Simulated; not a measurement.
# Simulated STM of Co monolayer on Ir(100), started ferromagnetic, part 4 of 4

Aim: Tersoff-Hamann images and vacuum spectra of Co monolayer on Ir(100), started ferromagnetic.

Plane-wave DFT, PBE, built-in PAW (the session's first sound run).

So far, work function, upper face (eV): step 2 (relaxing the slab) 4.38; step 3 (band densities for the images) 4.37.

### 5. The same run with other settings: efield.ramp_width = 0.04

Level of this step: plane-wave DFT, PBE, built-in PAW; Tersoff-Hamann images.

Another changed input: it repeats the earlier run that gave the images with efield.ramp_width from 0.06 to 0.04; its output block differs too.

File input.yaml:

```yaml
crystal:
  lattice:
    - [3.84, 0.0, 0.0]
    - [0.0, 3.84, 0.0]
    - [0.0, 0.0, 24.5574468085]
  atoms:
    - { symbol: Ir, position: [0.0, 0.0, 0.3461271877] }
    - { symbol: Ir, position: [0.5, 0.5, 0.3461271877] }
    - { symbol: Ir, position: [0.0, 0.5, 0.4243112112] }
    - { symbol: Ir, position: [0.5, 0.0, 0.4243112112] }
    - { symbol: Ir, position: [0.0, 0.0, 0.5033970057] }
    - { symbol: Ir, position: [0.5, 0.5, 0.5033970057] }
    - { symbol: Ir, position: [0.0, 0.5, 0.5838544512] }
    - { symbol: Ir, position: [0.5, 0.0, 0.5838544512] }
    - { symbol: Co, position: [0.0, 0.0, 0.6511879812], spin: 3.0 }
    - { symbol: Co, position: [0.5, 0.5, 0.6511879812], spin: 3.0 }
magnetization:
  spin_polarized: true
kpoints:
  mp_grid: { grid: [16, 16, 1] }
hamiltonian:
  xc: pbe
scf:
  occupations: { method: fermi_dirac, width: 0.05 }
  convergence: { dr2_threshold: 1.0e-09 }
  n_extra_bands: 22
efield:
  axis: 3
  dipole_correction: true
  ramp_position: 0.97
  ramp_width: 0.04
output:
  band_densities: [{ e_range: [-0.5, 0] }, { e_range: [0, 0.5] }]
  write_potential: true
  write_density: true
  volumetric_format: npy
```

Command:

```
$ dft run input.yaml --threads 4 --pin off --max-ram 6144MiB --backend cpu --events-out ev --progress --plain --runs-dir out
```

Numbers of over 12 decimals in the logs are rounded to 6 here.

The log of the run:

```text
[...]
Crystal: 10 atoms, lattice volume = 362.114 Å³
Basis set: ecut = 420 eV, 7099 PW (Γ)
Bands: 107, of which v1, the nominal top of the filled ones, is band 85 counted from 1 (84 counted from 0)
Symmetry: 16 space group operations
k-points: 45 of 256
[...]
Starting moments: Σ|m| = 6 μB on 2 of 10 sites
[...]
SCF iter   1: F=—  HF=-105729.994211 eV  |F-HF|=—  |Δ(HF+E_count)|=         —  Δρ=2.32e-2 (↑2.32e-2 ↓1.84e-2)  dr2=9.30e0  dr2_m=6.24e-1  M=5.255 μB ∫|m|=5.539 μB  β_m=1.00  ethr=3.10e-3  p=-0.000 e·Å  D=-3.27e-6 V/Å  ΔV_dip=0.00 eV  dr2_dipole=1.83e-1  V_vac-E_F(+/−)=6.64/6.64 eV  ⟨swp⟩=8.0  Hψ=42755  notcnv=0  defer=160
[...]
SCF iter  18: F=-105729.556343 eV  HF=-105729.556343 eV  |F-HF|=2.91e-11  |Δ(HF+E_count)|=  7.86e-10  Δρ=1.04e-7 (↑7.52e-8 ↓1.04e-7)  dr2=9.11e-11  dr2_m=2.71e-12  M=4.119 μB ∫|m|=4.785 μB  ethr=1.00e-12  p=0.097 e·Å  D=4.84e-2 V/Å  ΔV_dip=-1.19 eV  dr2_dipole=2.57e-12  V_vac-E_F(+/−)=4.37/5.56 eV  ⟨swp⟩=12.0  Hψ=33546  notcnv=0
SCF 1 converged in 18 iterations: F = -105729.556343 eV  dr2 = 9.11e-11
[...]
SCF converged after 18 iterations
Magnetization: 4.1188 μB (87.0594 up, 82.9406 down)
Absolute magnetization: 4.7885 μB (∫|ρ↑−ρ↓|, with the PAW one-centre terms)
[...]
Per-site moments (μB) at R_I (Å): [(0.043638, 1.120057), (0.043638, 1.120057), (-0.0062227, 1.120057), (-0.0062227, 1.120057), (-0.087246, 1.120057), (-0.087246, 1.120057), (0.266114, 1.045229), (0.266114, 1.045229), (1.834080, 1.045229), (1.834080, 1.045229)]
Free energy (F): -105729.556343 eV
[...]
Internal energy: -105729.443240 eV  (E = F + TS)
E sigma→0 (E₀):  -105729.499792 eV
Entropy (-TS):   -0.113103 eV (-11.310 meV/atom)
Fermi energy:    6.073430 eV
Dipole field:    D = 0.048443 V/Å  (p = 0.096942 e·Å, saw-weighted, corrected)
Work function:   Φ+ = 4.3660 eV   Φ− = 5.5556 eV
[...]
--- Band table (eV; the first three rows and the last of 90) ---
  k-point 0 ↑: bands = [... 81 lower, 5.9430, 6.0204, 6.0204, 6.5279, 6.5401, 6.5920, 6.7364, 7.0566, ... 18 higher]
  k-point 1 ↑: bands = [... 81 lower, 5.9578, 6.0205, 6.0302, 6.4945, 6.4989, 6.5200, 6.6344, 7.0215, ... 18 higher]
  k-point 2 ↑: bands = [... 81 lower, 5.8482, 5.8986, 6.0039, 6.3124, 6.3772, 6.4780, 6.5278, 6.7051, ... 18 higher]
  k-point 44 ↓: bands = [... 81 lower, 6.2245, 6.2917, 6.2917, 6.4956, 6.4956, 6.6334, 6.6334, 6.9655, ... 18 higher]
--- Band densities, each state counted as filled ---
  window                                       electrons  max residual (eV)  cut levels
  e_range: [-0.5, 0]                 3.003906 + 3.621094             3.1e-6           0
  e_range: [0, 0.5]                  2.640625 + 3.921875             4.7e-5           0
```

The job ended after 2.1 min (4 threads of Intel Xeon Platinum 8488C (Sapphire Rapids), shared host; peak memory 3.6 GiB).

Numbers from this step:

| Item | Value |
| --- | --- |
| dipole along the normal | 0.09694 e·Å |

Tip height over the top atom over a1 and a2. Constant current at the density 8.547e-04 e/Å^3, sample bias -0.5 V.

Ten even steps from '0' (2.466 Å) to '9' (2.511 Å):
```
999999876431000013467899999
999999876532111123567899999
999999987543222234578999999
999999987754433445778999999
999999998776555567789999999
888999999887766778899999988
777889999998877889999998877
566778999999888899999987766
445577899999999999999877554
233457899999999999999875433
112346789999999999998764321
001245788999999999988754210
001235678999999999987653210
001235678999999999987653210
001245788999999999988754210
112346789999999999998764321
233457899999999999999875433
445577899999999999999877554
566778999999888899999987766
777889999998877889999998877
888999999887766778899999988
999999998776555567789999999
999999987754433445778999999
999999987543222234578999999
999999876532111123567899999
999999876431000013467899999
999999875421000012457899999
```
Columns: a1 from 0 to 0.963; rows upwards: a2 from 0 to 0.963.

Tip height over the top atom over a1 and a2. Constant current at the density 6.538e-04 e/Å^3, sample bias -0.5 V, tip polarisation 0.4 along the up spin.

Ten even steps from '0' (2.459 Å) to '9' (2.513 Å):
```
999999876431000013467899999
999999876532111123567899999
999999987543222234578999999
999999987654433445678999999
999999998776555567789999999
888999999877766777899999988
777889999988877888999998877
666778999999988999999987766
445567899999999999999876554
233457789999999999998775433
112346789999999999998764321
001245789999999999998754210
001235678999999999987653210
001235678999999999987653210
001245789999999999998754210
112346789999999999998764321
233457789999999999998775433
445567899999999999999876554
666778999999988999999987766
777889999988877888999998877
888999999877766777899999988
999999998776555567789999999
999999987654433445678999999
999999987543222234578999999
999999876532111123567899999
999999876431000013467899999
999999876421000012467899999
```
Columns: a1 from 0 to 0.963; rows upwards: a2 from 0 to 0.963.

Tip height over the top atom over a1 and a2. Constant current at the density 1.058e-03 e/Å^3, sample bias +0.5 V.

Ten even steps from '_' (2.35 Å) to '@' (2.61 Å):
```
@@@@@@@@%%##**++==--::..________..::--==++**##%%@@@@@@
@@@@@@%%%%##**++==--::....____....::--==++**##%%%%@@@@
@@@@%%%%####**++==--::::........::::--==++**####%%%%@@
%%%%%%####****++====----::::::::----====++****####%%%%
########****++++======------------======++++****######
**********++++++++++================++++++++++********
++++++++++++++++++++++++++****++++++++++++++++++++++++
============++++++********####********++++++==========
--------====++++****################****++++====------
::::::::--====++**####%%%%%%%%%%%%####**++====--::::::
......::----==++**##%%%%@@@@@@@@%%%%##**++==----::....
____....::--==++**##%%@@@@@@@@@@@@%%##**++==--::....__
______..::--==**####%%@@@@@@@@@@@@%%####**==--::..____
______..::--==**####%%@@@@@@@@@@@@%%####**==--::..____
____....::--==++**##%%@@@@@@@@@@@@%%##**++==--::....__
......::----==++**##%%%%@@@@@@@@%%%%##**++==----::....
::::::::--====++**####%%%%%%%%%%%%####**++====--::::::
--------====++++****################****++++====------
============++++++********####********++++++==========
++++++++++++++++++++++++++****++++++++++++++++++++++++
**********++++++++++================++++++++++********
########****++++======------------======++++****######
%%%%%%####****++====----::::::::----====++****####%%%%
@@@@%%%%####**++==--::::........::::--==++**####%%%%@@
@@@@@@%%%%##**++==--::....____....::--==++**##%%%%@@@@
@@@@@@@@%%##**++==--::..________..::--==++**##%%@@@@@@
@@@@@@@@%%##**++==--::..________..::--==++**##%%@@@@@@
```
Columns: a1 from 0 to 0.963; rows upwards: a2 from 0 to 0.963.

Tip height over the top atom over a1 and a2. Constant current at the density 8.660e-04 e/Å^3, sample bias +0.5 V, tip polarisation 0.4 along the up spin.

Values in Å, 12 rows by 16 columns, each cell a mean:
```
2.59 2.58 2.56 2.53 2.49 2.45 2.42 2.39 2.39 2.40 2.43 2.47 2.50 2.54 2.57 2.58
2.56 2.55 2.54 2.51 2.49 2.46 2.44 2.43 2.43 2.43 2.45 2.47 2.50 2.53 2.54 2.56
2.51 2.51 2.51 2.50 2.49 2.49 2.48 2.48 2.48 2.48 2.48 2.49 2.49 2.50 2.51 2.51
2.46 2.46 2.47 2.48 2.50 2.51 2.52 2.53 2.53 2.53 2.52 2.51 2.49 2.48 2.47 2.46
2.41 2.42 2.44 2.47 2.50 2.53 2.56 2.57 2.57 2.57 2.55 2.52 2.49 2.46 2.43 2.41
2.38 2.39 2.42 2.47 2.51 2.54 2.57 2.59 2.59 2.58 2.56 2.53 2.49 2.45 2.41 2.39
2.39 2.40 2.43 2.47 2.51 2.54 2.57 2.58 2.59 2.58 2.56 2.53 2.49 2.45 2.42 2.39
2.43 2.43 2.45 2.47 2.50 2.52 2.55 2.56 2.56 2.55 2.54 2.52 2.49 2.46 2.44 2.43
2.48 2.48 2.49 2.49 2.49 2.50 2.51 2.51 2.51 2.51 2.50 2.50 2.49 2.49 2.48 2.48
2.54 2.53 2.52 2.51 2.49 2.48 2.46 2.46 2.46 2.46 2.47 2.48 2.50 2.51 2.53 2.53
2.57 2.57 2.55 2.52 2.49 2.46 2.43 2.41 2.41 2.42 2.44 2.47 2.50 2.53 2.56 2.57
2.59 2.58 2.56 2.53 2.49 2.45 2.41 2.38 2.38 2.39 2.43 2.46 2.51 2.54 2.57 2.59
```
Columns: a1 from 0 to 0.963; rows upwards: a2 from 0 to 0.963.

```
                                                     quantity  this run  earlier run  difference
                               work function, upper face (eV)     4.366        4.366      8.1e-5
                               work function, lower face (eV)     5.556        5.556     -7.8e-5
                                dipole along the normal (e·Å)   0.09694      0.09696     -1.3e-5
                                            total moment (μB)     4.119        4.119     -3.6e-6
                               decay constant at -0.5 V (Å⁻¹)     1.084        1.084      4.1e-6
               corrugation at -0.5 V, setpoint from 2.5 Å (Å)   0.04534      0.04534     -2.4e-7
corrugation at -0.5 V, setpoint from 2.5 Å, polarised tip (Å)   0.05409      0.05409     -2.2e-7
                               decay constant at +0.5 V (Å⁻¹)     1.080        1.080      3.7e-6
               corrugation at +0.5 V, setpoint from 2.5 Å (Å)    0.2549       0.2549      5.7e-8
```

Nothing in the table moves by 0.01 in its unit (for the dipole 0.5 % and 5e-5 e·Å). The run took 18 SCF cycles against 19.

### 6. Summary of results

```yaml
work_function: 4.37 eV
filled_states_sample_bias_minus_0p1_v_setpoint_the_mean_density_at_2p5_a: corrugation 0.17 Å, highest over Co
filled_states_sample_bias_minus_0p1_v_setpoint_the_mean_density_at_4_a: corrugation 0.023 Å, highest over Co
filled_states_sample_bias_minus_0p5_v_setpoint_the_mean_density_at_2p5_a: corrugation 0.045 Å, highest 0.9 Å off the nearest upper atom (Co)
filled_states_sample_bias_minus_0p5_v_setpoint_the_mean_density_at_4_a: corrugation 0.0040 Å, too flat to name a site
filled_states_sample_bias_minus_1_v_setpoint_the_mean_density_at_2p5_a: corrugation 0.035 Å, highest 1.4 Å off the nearest upper atom (Co)
filled_states_sample_bias_minus_1_v_setpoint_the_mean_density_at_4_a: corrugation 0.011 Å, highest over Ir
empty_states_sample_bias_plus_0p1_v_setpoint_the_mean_density_at_2p5_a: corrugation 0.27 Å, highest over Co
empty_states_sample_bias_plus_0p1_v_setpoint_the_mean_density_at_4_a: corrugation 0.046 Å, highest over Co
empty_states_sample_bias_plus_0p5_v_setpoint_the_mean_density_at_2p5_a: corrugation 0.25 Å, highest over Co
empty_states_sample_bias_plus_0p5_v_setpoint_the_mean_density_at_4_a: corrugation 0.047 Å, highest over Co
empty_states_sample_bias_plus_1_v_setpoint_the_mean_density_at_2p5_a: corrugation 0.25 Å, highest over Co
empty_states_sample_bias_plus_1_v_setpoint_the_mean_density_at_4_a: corrugation 0.046 Å, highest over Co
```

The bright spots lie over Co or, by bias and height, over a point to the side of Co or, by bias and height, over a site between the upper atoms or, by bias and height, over Ir in the filled states and over Co in the empty states, with corrugations from 0.0040 to 0.27 Å. Between 3 and 5 Å the density falls as exp(−2κz) with κ from 1.05 to 1.13 Å⁻¹, so the current drops by a factor of 8.1 to 9.5 per ångström. A spin-polarised tip changes the corrugation; over all biases run the largest change is from 0.25 to 0.21 Å. Windows of 0.1 eV or less hold few states of the mesh, so their images are sensitive to sampling. The Tersoff-Hamann model takes an s-wave tip and leaves out forces between tip and sample. Images nearer than 3 Å are at the edge of what it can describe. The in-plane cell was held at the value typed in, not relaxed. The magnetic order is the one reached from the typed start; other orders were not compared. Spin-orbit coupling is left out, which matters for the bands of elements this heavy.

[Logs are printed without paths, hosts, clocks, repeated set-up lines and the standing remarks that a program may print on its own settings, such as how far it seeks lower states.]

[Hosts, paths, dates, database ids (printed as entryN), source tags and the programs' standing remarks are cut or masked in the printed files.]
